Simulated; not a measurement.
# C_N (+1) in a 54-atom cell of GaN (F-43m)

Wanted: the geometry of C_N at charge +1 in GaN (F-43m), and the states that it brings. We take a cell of 54 host atoms with 1 N taken out and 1 C put in.

Program: an electronic-structure code. Level of theory: plane-wave PAW DFT, r2SCAN; relaxation of all atoms of a supercell at fixed charge in a uniform background; PAW set soft_1. Results are calculated unless marked as measured.

## 1. The structure

The cell holds 54 atoms: 27 Ga, 26 N and 1 C. Its edges and angles: a = 9.542 Å, b = 9.542 Å, c = 9.542 Å, α = 60.0°, β = 60.0°, γ = 60.0°. It derives from GaN (space group F-43m). Nearest the centre at fractional (0.417, 0.417, 0.417): C28 at 0.00 Å, Ga45 at 1.95 Å, Ga33 at 1.95 Å, Ga29 at 1.95 Å, Ga27 at 1.95 Å, N46 at 3.18 Å, N34 at 3.18 Å, N44 at 3.18 Å. The cell carries charge +1.

Coordinates:

```xyz
54
Lattice="0.0000 6.7473 6.7473 6.7473 0.0000 6.7473 6.7473 6.7473 0.0000" Properties=species:S:1:pos:R:3 pbc="T T T"
Ga    0.0000    0.0000    0.0000
N     1.1245    1.1245    1.1245
Ga    2.2491    2.2491    0.0000
N     3.3736    3.3736    1.1245
Ga    4.4982    4.4982    0.0000
N     5.6227    5.6227    1.1245
Ga    2.2491    0.0000    2.2491
N     3.3736    1.1245    3.3736
Ga    4.4982    2.2491    2.2491
N     5.6227    3.3736    3.3736
Ga    6.7473    4.4982    2.2491
N     7.8718    5.6227    3.3736
Ga    4.4982    0.0000    4.4982
N     5.6227    1.1245    5.6227
Ga    6.7473    2.2491    4.4982
N     7.8718    3.3736    5.6227
Ga    8.9964    4.4982    4.4982
N    10.1209    5.6227    5.6227
Ga    0.0000    2.2491    2.2491
N     1.1245    3.3736    3.3736
Ga    2.2491    4.4982    2.2491
N     3.3736    5.6227    3.3736
Ga    4.4982    6.7473    2.2491
N     5.6227    7.8718    3.3736
Ga    2.2491    2.2491    4.4982
N     3.3736    3.3736    5.6227
Ga    4.4982    4.4982    4.4982
C     5.6227    5.6227    5.6227
Ga    6.7473    6.7473    4.4982
N     7.8718    7.8718    5.6227
Ga    4.4982    2.2491    6.7473
N     5.6227    3.3736    7.8718
Ga    6.7473    4.4982    6.7473
N     7.8718    5.6227    7.8718
Ga    8.9964    6.7473    6.7473
N    10.1209    7.8718    7.8718
Ga    0.0000    4.4982    4.4982
N     1.1245    5.6227    5.6227
Ga    2.2491    6.7473    4.4982
N     3.3736    7.8718    5.6227
Ga    4.4982    8.9964    4.4982
N     5.6227   10.1209    5.6227
Ga    2.2491    4.4982    6.7473
N     3.3736    5.6227    7.8718
Ga    4.4982    6.7473    6.7473
N     5.6227    7.8718    7.8718
Ga    6.7473    8.9964    6.7473
N     7.8718   10.1209    7.8718
Ga    4.4982    4.4982    8.9964
N     5.6227    5.6227   10.1209
Ga    6.7473    6.7473    8.9964
N     7.8718    7.8718   10.1209
Ga    8.9964    8.9964    8.9964
N    10.1209   10.1209   10.1209
```

Screening for the image-charge correction: ε∞ = 6.00, ε0 = 10.56, computed on the host (DFPT, PBEsol, on the r2SCAN cell), and a cell off the functional's own equilibrium shifts the ionic part.

The cell's shortest repeat is 9.5 Å.

The total moment is held at 2 μB.

## 2. Relaxing the atoms, r2SCAN

Random displacements of about 0.05 Å break the site symmetry at the start, so that the relaxation can reach a distorted minimum if there is one. Forces are taken on a 2×2×2 shifted mesh. The cell holds 1 electron fewer than the neutral one, with a uniform background that keeps it neutral on the whole. The moment is locked at 2 μB to get this spin state; other moments, where tried, are runs of their own.

File qp1_M2.relax/input.yaml:

```yaml
crystal:
  lattice:
    - [0.0, 2.24909694, 2.24909694]
    - [2.24909694, 0.0, 2.24909694]
    - [2.24909694, 2.24909694, 0.0]
  atoms:
    - { symbol: Ga, position: [0.0, 0.0, 0.0] }
    - { symbol: "N", position: [0.25, 0.25, 0.25] }
  supercell: [3, 3, 3]
  defects: [{ substitution: { at: 27, symbol: C } }]
total_charge: 1
basis:
  ecutwfc: 500
  xc_grid: 2
hamiltonian:
  xc: r2scan
  pseudopotentials: { kind: paw, paw: { folder: soft_1 } }
kpoints:
  mp_grid: { grid: [2, 2, 2], shift: [0.5, 0.5, 0.5] }
magnetization:
  spin_polarized: true
  initial_magnetization: 2
  spin_locking: { lock_magnetization: hard }
scf:
  occupations: { method: fixed }
  max_iter: 100
output:
  forces: true
  charged_corrections:
    epsilon: 6.0
    static_epsilon: 10.56
    defect_position: [0.416667, 0.416667, 0.416667]
relax:
  f_tol: 0.02
  max_steps: 60
  random_displacement: { amplitude: 0.05, seed: 6414 }
checkpoint:
  write: "../qp1_M2.relax.run"
  compress: false
  write_wavefunctions: false
  write_every: 100000
```

Command:

```bash
$ dft run input.yaml --threads 8 --pin off --max-ram 18841MiB --backend cpu --events-out ev --progress --plain --runs-dir out
```

Numbers of over 12 decimals in the logs are rounded to 6 here.

What it wrote:

```text
[... repeated set-up lines and file paths are left out, and long positions are rounded to six places ...]
Warning: This run holds its total moment fixed (magnetization.spin_locking.lock_magnetization: hard) and mixes its density by anderson or broyden (scf.mixing.algorithm, typed or taken by auto). [...]
Engine: dft, aarch64-unknown-linux-gnu
Pseudopotentials: kind: paw
Pseudopotential: Ga, paw, valence charge 13, recommended cutoff 500 eV (meta_gga), soft_1/Ga.paw
Pseudopotential: N, paw, valence charge 5, recommended cutoff 500 eV (meta_gga), soft_1/N.paw
Pseudopotential: C, paw, valence charge 4, recommended cutoff 500 eV (meta_gga), soft_1/C.paw
Functional definition: r2SCAN
  parameter k0 = 0.174
  parameter k1 = 0.065
  parameter a1 = 4.9479
  exchange = r2scan_x(k0 = k0, k1 = k1, a1 = a1)
  correlation = r2scan_c
Crystal: 54 atoms, lattice volume = 614.353 Å³
Basis set: ecut = 500 eV, 15593 PW (Γ), exchange–correlation on 144×144×144 points (8 copies of the dense FFT grid, shifted against one another)
Bands: 297, of which v1, the nominal top of the filled ones, is band 242 counted from 1 (241 counted from 0)
Symmetry: 1 space group operations
k-points: 4 of 8 (time reversal used)
Non-local potential: Ga, projectors of the file, l = 0: 2, l = 1: 2, l = 2: 3, l = 3: 1
Non-local potential: N, projectors of the file, l = 0: 2, l = 1: 2, l = 2: 1
Non-local potential: C, projectors of the file, l = 0: 2, l = 1: 2, l = 2: 1
PAW form: soft (Blöchl's): semilocal exchange-correlation on the pseudo side does not see the compensation charge
PAW frozen core: Ga, regenerated for the run's functional (the file was generated under x = pbe(κ = 0.804, μ = 0.219515), c = pbe(β = 0.066725))
PAW frozen core: N, regenerated for the run's functional (the file was generated under x = pbe(κ = 0.804, μ = 0.219515), c = pbe(β = 0.066725))
PAW frozen core: C, regenerated for the run's functional (the file was generated under x = pbe(κ = 0.804, μ = 0.219515), c = pbe(β = 0.066725))
PAW one-centre angular grid: Ga, 590 points (default); XC on 160 Gauss nodes
PAW one-centre angular grid: N, 302 points (default); XC on 160 Gauss nodes
PAW one-centre angular grid: C, 302 points (default); XC on 219 of its mesh's 2255 points in the sphere
Initial density: superposition of atomic densities (chi_scale 0.1, normalization cell, long waves kept (reshape's long-wave potential 0.21 eV rms))
Starting moments: Σ|m| = 2 μB on 54 of 54 sites
Initial wavefunctions: pseudopotential atomic-orbital guess
Functional: x = r2scan, c = r2scan; τ floored in thin density (d = 2e-4 eV/Å³)
SCF iter   1: F=—  HF=-112649.348430 eV  |F-HF|=—  |Δ(HF+E_count)|=         —  Δρ=6.08e-2 (↑5.95e-2 ↓6.08e-2)  dr2=7.56e1  dr2_τ=1.86e0  dr2_m=9.13e-2  M=2.000 μB ∫|m|=2.038 μB  β_m=1.20  ethr=3.10e-3  ⟨swp⟩=4.0  Hψ=6276  notcnv=0  defer=396
preconditioner: auto → Resta (q_TF=auto, 2.622 Å⁻¹)  ε∞=4.4  [insulator: Δε(μ)=0.174 eV  Ē_g=17.812 eV  n_scr=168 (ndim 8)  ℏωp=33.0 eV  f_vac=0.000  ε∞_Penn≈4.4]
spin=Collinear: Resta preconditioning applied to the charge; magnetization (m = ρ↑ − ρ↓) channel mixes plain (no charge-response kernel on spin).
SCF iter   2: F=—  HF=-112636.274867 eV  |F-HF|=—  |Δ(HF+E_count)|=    1.31e1  Δρ=3.90e-2 (↑3.90e-2 ↓3.76e-2)  dr2=2.74e1  dr2_τ=9.96e-2  dr2_m=1.94e-2  M=2.000 μB ∫|m|=2.369 μB  β_m=1.20  ethr=3.10e-3  ⟨swp⟩=2.1  Hψ=4410  notcnv=0  defer=416  κ⁻¹=1.0e0(r=1)
SCF iter   3: F=—  HF=-112633.559225 eV  |F-HF|=—  |Δ(HF+E_count)|=    2.72e0  Δρ=1.82e-2 (↑1.60e-2 ↓1.82e-2)  dr2=4.44e0  dr2_τ=2.88e-2  dr2_m=5.35e-2  M=2.000 μB ∫|m|=2.517 μB  β_m=1.20  ethr=3.10e-3  ⟨swp⟩=2.6  Hψ=3926  notcnv=0  defer=418  κ⁻¹=8.3e-2(r=2)
SCF iter   4: F=—  HF=-112633.406569 eV  |F-HF|=—  |Δ(HF+E_count)|=   1.53e-1  Δρ=1.14e-2 (↑1.14e-2 ↓1.11e-2)  dr2=2.04e0  dr2_τ=1.32e-2  dr2_m=1.51e-3  M=2.000 μB ∫|m|=2.367 μB  β_m=1.20  ethr=9.18e-4  ⟨swp⟩=2.0  Hψ=2625  notcnv=0  defer=414  κ⁻¹=1.6e-2(r=3)
SCF iter   5: F=—  HF=-112633.359736 eV  |F-HF|=—  |Δ(HF+E_count)|=   4.68e-2  Δρ=5.33e-3 (↑3.29e-3 ↓5.33e-3)  dr2=5.95e-1  dr2_τ=6.69e-3  dr2_m=1.63e-2  M=2.000 μB ∫|m|=2.308 μB  β_m=1.20  ethr=4.22e-4  ⟨swp⟩=2.0  Hψ=3186  notcnv=0  defer=422  κ⁻¹=2.2e-3(r=4)
SCF iter   6: F=—  HF=-112633.336465 eV  |F-HF|=—  |Δ(HF+E_count)|=   2.33e-2  Δρ=3.04e-3 (↑2.80e-3 ↓3.04e-3)  dr2=1.55e-1  dr2_τ=1.48e-3  dr2_m=7.36e-4  M=2.000 μB ∫|m|=2.315 μB  β_m=1.20  ethr=1.23e-4  ⟨swp⟩=2.0  Hψ=3180  notcnv=0  defer=424  κ⁻¹=2.0e-3(r=5)
SCF iter   7: F=—  HF=-112633.363269 eV  |F-HF|=—  |Δ(HF+E_count)|=   2.68e-2  Δρ=1.62e-3 (↑1.62e-3 ↓1.41e-3)  dr2=2.42e-2  dr2_τ=1.54e-4  dr2_m=2.53e-4  M=2.000 μB ∫|m|=2.334 μB  β_m=1.20  ethr=3.19e-5  ⟨swp⟩=2.0  Hψ=3724  notcnv=0  defer=424  κ⁻¹=1.6e-4(r=6)
SCF iter   8: F=—  HF=-112633.374818 eV  |F-HF|=—  |Δ(HF+E_count)|=   1.15e-2  Δρ=1.10e-3 (↑9.55e-4 ↓1.10e-3)  dr2=1.06e-2  dr2_τ=5.09e-5  dr2_m=6.00e-5  M=2.000 μB ∫|m|=2.333 μB  β_m=1.20  ethr=5.00e-6  ⟨swp⟩=2.0  Hψ=3262  notcnv=0  defer=424  κ⁻¹=8.2e-5(r=7)
SCF iter   9: F=—  HF=-112633.379392 eV  |F-HF|=—  |Δ(HF+E_count)|=   4.57e-3  Δρ=1.65e-4 (↑1.65e-4 ↓1.35e-4)  dr2=3.17e-4  dr2_τ=5.12e-6  dr2_m=2.26e-5  M=2.000 μB ∫|m|=2.336 μB  β_m=1.20  ethr=2.20e-6  ⟨swp⟩=2.0  Hψ=3901  notcnv=0  defer=424  κ⁻¹=7.6e-6(r=8)
SCF iter  10: F=—  HF=-112633.379600 eV  |F-HF|=—  |Δ(HF+E_count)|=   2.08e-4  Δρ=9.62e-5 (↑9.62e-5 ↓9.62e-5)  dr2=7.70e-5  dr2_τ=1.19e-6  dr2_m=2.87e-6  M=2.000 μB ∫|m|=2.335 μB  β_m=1.20  ethr=6.56e-8  ⟨swp⟩=2.0  Hψ=4003  notcnv=0  defer=397  κ⁻¹=3.3e-6(r=8)
SCF iter  11: F=—  HF=-112633.379864 eV  |F-HF|=—  |Δ(HF+E_count)|=   2.64e-4  Δρ=5.47e-5 (↑5.36e-5 ↓5.47e-5)  dr2=2.12e-5  dr2_τ=3.01e-7  dr2_m=2.89e-7  M=2.000 μB ∫|m|=2.335 μB  β_m=1.20  ethr=1.59e-8  ⟨swp⟩=2.0  Hψ=3916  notcnv=0  defer=397  κ⁻¹=2.4e-6(r=8)
SCF iter  12: F=—  HF=-112633.379977 eV  |F-HF|=—  |Δ(HF+E_count)|=   1.13e-4  Δρ=2.67e-5 (↑2.64e-5 ↓2.67e-5)  dr2=6.02e-6  dr2_τ=7.05e-8  dr2_m=6.47e-8  M=2.000 μB ∫|m|=2.335 μB  β_m=1.20  ethr=2.07e-9  ⟨swp⟩=4.0  Hψ=7096  notcnv=0  κ⁻¹=8.9e-7(r=8)
SCF iter  13: F=-112633.379997 eV  HF=-112633.379994 eV  |F-HF|=2.63e-6  |Δ(HF+E_count)|=   1.74e-5  Δρ=1.56e-5 (↑1.49e-5 ↓1.56e-5)  dr2=2.61e-6  dr2_τ=2.57e-8  dr2_m=3.74e-8  M=2.000 μB ∫|m|=2.334 μB  ethr=1.24e-9  ⟨swp⟩=3.0  Hψ=6277  notcnv=0
SCF 1 converged in 13 iterations: F = -112633.379997 eV  dr2 = 2.61e-6
  greatest PAW one-centre occupation: 0.994 electrons in one spin orbital (limit 2), on the Ga atom at site 24 (counted from 0), in its partial waves of l = 2
[...]
SCF iter   3: F=—  HF=-112634.702025 eV  |F-HF|=—  |Δ(HF+E_count)|=   3.72e-5  Δρ=1.05e-4 (↑1.01e-4 ↓1.05e-4)  dr2=1.07e-4  dr2_τ=4.61e-7  dr2_m=9.37e-8  M=2.000 μB ∫|m|=2.302 μB  β_m=1.20  ethr=7.70e-8  ⟨swp⟩=2.0  Hψ=3706  notcnv=0  defer=395  κ⁻¹=1.5e-1(r=2)
SCF iter   4: F=—  HF=-112634.702027 eV  |F-HF|=—  |Δ(HF+E_count)|=   1.79e-6  Δρ=3.32e-5 (↑3.32e-5 ↓2.98e-5)  dr2=1.57e-5  dr2_τ=1.25e-7  dr2_m=1.95e-7  M=2.000 μB ∫|m|=2.302 μB  β_m=1.20  ethr=2.21e-8  ⟨swp⟩=2.0  Hψ=3706  notcnv=0  defer=395  κ⁻¹=1.6e-2(r=3)
SCF iter   5: F=—  HF=-112634.701993 eV  |F-HF|=—  |Δ(HF+E_count)|=   3.40e-5  Δρ=1.32e-5 (↑1.32e-5 ↓1.29e-5)  dr2=4.10e-6  dr2_τ=1.80e-8  dr2_m=2.55e-8  M=2.000 μB ∫|m|=2.302 μB  β_m=1.20  ethr=3.25e-9  ⟨swp⟩=2.0  Hψ=3766  notcnv=0  defer=395  κ⁻¹=2.0e-3(r=4)
SCF iter   6: F=—  HF=-112634.701995 eV  |F-HF|=—  |Δ(HF+E_count)|=   1.40e-6  Δρ=8.22e-6 (↑7.15e-6 ↓8.22e-6)  dr2=1.39e-6  dr2_τ=7.40e-9  dr2_m=1.85e-8  M=2.000 μB ∫|m|=2.302 μB  β_m=1.20  ethr=8.46e-10  ⟨swp⟩=2.0  Hψ=3707  notcnv=0  defer=395  κ⁻¹=9.5e-4(r=5)
SCF iter   7: F=—  HF=-112634.701995 eV  |F-HF|=—  |Δ(HF+E_count)|=   3.17e-7  Δρ=4.91e-6 (↑4.91e-6 ↓4.77e-6)  dr2=5.93e-7  dr2_τ=2.28e-9  dr2_m=3.37e-9  M=2.000 μB ∫|m|=2.302 μB  β_m=1.20  ethr=2.87e-10  ⟨swp⟩=1.6  Hψ=2221  notcnv=0  defer=395  κ⁻¹=1.9e-4(r=6)
SCF iter   8: F=—  HF=-112634.701995 eV  |F-HF|=—  |Δ(HF+E_count)|=   2.52e-8  Δρ=2.00e-6 (↑1.40e-6 ↓2.00e-6)  dr2=8.12e-8  dr2_τ=1.19e-9  dr2_m=4.34e-9  M=2.000 μB ∫|m|=2.302 μB  β_m=1.20  ethr=2.07e-11  ⟨swp⟩=2.0  Hψ=7296  notcnv=0  κ⁻¹=5.3e-5(r=7)
SCF iter   9: F=-112634.701995 eV  HF=-112634.701995 eV  |F-HF|=2.57e-8  |Δ(HF+E_count)|=   6.75e-9  Δρ=9.37e-7 (↑8.35e-7 ↓9.37e-7)  dr2=1.57e-8  dr2_τ=1.25e-10  dr2_m=3.28e-10  M=2.000 μB ∫|m|=2.302 μB  ethr=1.68e-11  ⟨swp⟩=3.0  Hψ=5529  notcnv=0
SCF 4 converged in 9 iterations: F = -112634.701995 eV  dr2 = 1.57e-8
relax step   4: F+E_penalty+E_count = -112634.70199495 eV  Δ(F+E_penalty+E_count) = -1.053e-3 eV  max|allowed force component| = 1.930e-2 eV/Å  Δτ_max = 0.0034 Å  (9 SCF iters, accepted)
NSCF: frozen V_eff on 4 k-points
the band table was solved once a step of the walk had ended and its energy, with any forces and stress, was formed, with the checks that follow a solve (9157 applications of the Hamiltonian). They found nothing against the state; [...]
iter 1 solved again at ethr=3.23e-12 eV; its pass at ethr=3.10e-3 eV (dr2=1.56e-8 eV) is discarded
SCF iter   1: F=—  HF=-112634.701995 eV  |F-HF|=—  |Δ(HF+E_count)|=         —  Δρ=9.37e-7 (↑8.36e-7 ↓9.37e-7)  dr2=1.57e-8  dr2_τ=1.25e-10  dr2_m=3.29e-10  M=2.000 μB ∫|m|=2.302 μB  β_m=1.20  ethr=3.23e-12  ⟨swp⟩=2.0  Hψ=8525  notcnv=0
SCF iter   2: F=-112634.701995 eV  HF=-112634.701995 eV  |F-HF|=1.54e-8  |Δ(HF+E_count)|=   1.61e-8  Δρ=6.73e-7 (↑6.73e-7 ↓6.48e-7)  dr2=7.79e-9  dr2_τ=4.05e-11  dr2_m=2.74e-11  M=2.000 μB ∫|m|=2.302 μB  ethr=3.23e-12  ⟨swp⟩=2.0  Hψ=4344  notcnv=0
SCF 5 converged in 2 iterations: F = -112634.701995 eV  dr2 = 7.79e-9
NSCF: frozen V_eff on 4 k-points
the band table was solved once a step of the walk had ended and its energy, with any forces and stress, was formed, with the checks that follow a solve (7175 applications of the Hamiltonian). They found nothing against the state; [...]
SCF converged after 2 iterations
Stability not checked: this state was not tested for a lower state beside it, because the mixer in use, unlike msr1, does not test its closes by its own steps (another_mixer; see scf.mixing.algorithm and scf.lower_state_search)
Magnetization: 2.0000 μB (243.0000 up, 241.0000 down)
Absolute magnetization: 2.3016 μB (∫|ρ↑−ρ↓|, with the PAW one-centre terms)
Spin contamination: 0.0101 ħ² per cell (⟨S²⟩ above its minimum at these occupations)
Per-site moments (μB) at R_I (Å): [(0.00017113, 0.802886), (0.017868, 0.801066), (0.00328839, 0.801058), [... 51 left out ...]
Free energy (F): -112634.701995 eV
Harris-Foulkes:  -112634.701995 eV  (|F-HF|=1.54e-8)
Internal energy: -112634.701995 eV  (E = F + TS)
E sigma→0 (E₀):  -112634.701995 eV
Fermi energy:    9.367546 (↑ 9.367546, ↓ 9.309953) eV
--- Per-component energies (eV) ---
  E_band       = -419.074695
  E_kinetic    = 6433.564434
  E_local      = -38100.159141  (includes V_loc(G=0)·N_el)
  E_nonlocal   = -1446.732087
  E_hartree    = 24208.646093
  E_xc         = -3105.211351
  E_vxc        = -3746.443691  (∫ρ·V_xc dr)
  E_paw        = -57781.813579  (= ΣΔE_a)
  E_vpaw       = -12180.728850  (= ΣTr[D̂ρ^β])
  E_aug_tail   = 0.000462  (compensation charges beyond the density's cutoff)
  E_vtau       = 204.131296  (kinetic-family band-sum trace: ∫τ·v_τ [+ j·A + Jᵃ·Aᵃ] dr)
  E_ewald      = -42824.570603
  E_core_change = -18.426223  (= ΣΔE_core)
  E_smearing   = -0.000000  (= −TS)
  E_closure    = 0.000000  (closes the sum)
  E_deformation_potential = 18.107673  (in the stress; not in F)
  Σ components = -112634.701995   (vs F -112634.701995, Δ=0.00e0)
--- Forces (eV/Å), atoms counted from 1 ---
  atom   1  Ga     0.00074462    -0.00335172     0.00226287
  atom   2  N     -0.00026944     0.00188069    -0.00354046
  [... 24 atoms left out ...]
  atom  27  Ga    -0.01229523     0.00139743    -0.01003434
  atom  28  C      0.01931325     0.00482699    -0.00014892
  atom  29  Ga    -0.00298394    -0.01441376    -0.00055860
  atom  30  N      0.00683714     0.00751440    -0.00387204
  [... 2 atoms left out ...]
  atom  33  Ga    -0.00063126     0.00639142     0.00210060
  atom  34  N      0.00523973    -0.00890599     0.00043437
  [... 5 atoms left out ...]
  atom  40  N     -0.00490160     0.00571335    -0.00015365
  [... 3 atoms left out ...]
  atom  44  N     -0.00269368     0.00342359    -0.00230971
  atom  45  Ga    -0.00614896    -0.00617200     0.01116781
  atom  46  N      0.00226536     0.00213004     0.00131429
  [... 8 atoms left out ...]
  max |Σ_I F_I| component: 7.96e-3 eV/Å
--- Charged-cell corrections in eV (Makov–Payne, q = +1.000 e, ε = 10.560) ---
  F (periodic)     = -112634.701995  (uncorrected; the corrections below are reported, never added to it)
  E_corr1          = +0.231646  (monopole, q²α_M/2εL)
  F Makov-Payne    = -112634.470349  (F + E_corr1; no measured alignment; for a localised charge, not one spread in a band: unchecked)
  no potential alignment in this run, which stands beside a crystal: run the host's input off dft write-host-input, and read the two finished runs by dft place-levels (neither reads a slab, a wire or a sheet, whose cell leaves a vacuum)
--- Band table (eV; the first three rows and the last of 8) ---
  k-point 0 ↑: bands = ["-7.2965", "-6.8361", "-6.6600", "-6.6593", [... 289 left out ...] "18.7297", "18.9127", "19.0485", "20.1256"]
  k-point 1 ↑: bands = ["-7.1137", "-6.9585", "-6.8084", "-6.7325", [... 289 left out ...] "18.4966", "18.5483", "19.1540", "19.3128"]
  [... further k-points left out ...]
--- Relaxed structure (4 steps of the walk, 4 accepted, 0 SCFs on fresh bases) ---
  F+E_penalty+E_count = -112634.70199495 eV   max|allowed force component| = 1.930e-2 eV/Å
  atoms:
    - { symbol: Ga, position: [0.000581, 0.000328, -0.000788] }
    - { symbol: N, position: [0.084111, 0.083842, 0.082669] }
    [... 24 atoms left out ...]
    - { symbol: Ga, position: [0.331836, 0.331925, 0.330465] }
    - { symbol: C, position: [0.417820, 0.417374, 0.416170] }
    - { symbol: Ga, position: [0.332122, 0.331717, 0.671677] }
    - { symbol: N, position: [0.417596, 0.417309, 0.750101] }
    [... 2 atoms left out ...]
    - { symbol: Ga, position: [0.331885, 0.672864, 0.330506] }
    - { symbol: N, position: [0.417495, 0.751310, 0.416093] }
    [... 5 atoms left out ...]
    - { symbol: N, position: [0.751812, 0.082157, 0.416299] }
    [... 3 atoms left out ...]
    - { symbol: N, position: [0.751826, 0.417401, 0.081071] }
    - { symbol: Ga, position: [0.673066, 0.331650, 0.330727] }
    - { symbol: N, position: [0.751623, 0.417266, 0.416105] }
    [... 8 atoms left out ...]
```

Run time: 5.8 min. Hardware: 8 threads of Arm Neoverse V2, shared host; peak memory 8.6 GiB.

The steps of the relaxation:

| step | energy less that of the first step (eV) | largest force component (eV/Å) |
| --- | --- | --- |
| 1 | 0.0000 | 1.4141 |
| 2 | -0.9525 | 0.8716 |
| 3 | -1.3209 | 0.0627 |
| 4 | -1.3220 | 0.0193 |

The atoms that moved most (Å, from the sites as typed, ahead of the random displacement, the mean shift of all atoms taken out):

| atom | dx | dy | dz | length |
| --- | --- | --- | --- | --- |
| Ga27 | -0.028 | -0.030 | -0.028 | 0.049 |
| Ga33 | 0.024 | -0.029 | 0.024 | 0.045 |
| Ga29 | 0.024 | 0.025 | -0.027 | 0.044 |
| Ga45 | -0.028 | 0.025 | 0.024 | 0.044 |
| N40 | -0.009 | 0.009 | -0.004 | 0.014 |
| N16 | 0.009 | -0.009 | -0.004 | 0.014 |
| N32 | -0.004 | -0.009 | 0.009 | 0.013 |
| N44 | -0.009 | -0.003 | 0.009 | 0.013 |

The largest force component ends at 0.0193 eV/Å, within the tolerance of 0.02 eV/Å. The energy fell by 1.32 eV, counted from the randomly displaced start.

Neighbours of C28 at the end:

| atom | distance (Å) |
| --- | --- |
| Ga45 | 1.989 |
| Ga33 | 1.991 |
| Ga29 | 1.991 |
| Ga27 | 2.003 |
| N46 | 3.184 |
| N34 | 3.185 |
| N30 | 3.185 |
| N44 | 3.192 |
| N40 | 3.193 |
| N24 | 3.193 |
| N32 | 3.193 |
| N22 | 3.194 |
| N12 | 3.194 |
| N26 | 3.194 |
| N16 | 3.195 |
| N10 | 3.196 |

## 3. Results

```
charge                                                                 : +1
total moment                                                           : 2.00 μB, locked in the input
energy gained in the first finished relaxation of this state as set up : 1.32 eV, from the randomly displaced start
largest displacement from the ideal sites                              : 0.05 Å
neighbours of C28                                                      : Ga 1.99, Ga 1.99, Ga 1.99, Ga 2.00, N 3.18, N 3.18, N 3.19, N 3.19, N 3.19, N 3.19, N 3.19, N 3.19, N 3.19, N 3.19 Å
move of C28 off its site                                               : 0.01 Å
```

At charge +1 the cell relaxes by 1.32 eV from its start (a figure that depends in part on that start) in its first finished relaxation; after the last one (r2SCAN) atoms stand up to 0.05 Å from the ideal sites. The energy fell by 1.322 eV from the randomly displaced start; against the sites as typed, Ga27 ends farthest off, by 0.05 Å, once the mean shift is taken out. The character of the states at the filling edge was not obtained, because no run with that analysis finished for this charge. Keep in mind: r2SCAN makes the gap too small and tends to spread out bound carriers.

[Logs are printed without paths, hosts, clocks, repeated set-up lines and the standing remarks that a program may print on its own settings, such as how far it seeks lower states.]

[Hosts, paths, dates, database ids (printed as entryN), source tags and the programs' standing remarks are cut or masked in the printed files.]

[A defect's name tells the site on which it was built; relaxed atoms can leave that site.]

[For some hosts the program warned that the k-mesh of the response run may be too coarse for force constants and the static dielectric constant; such warnings are not shown here.]
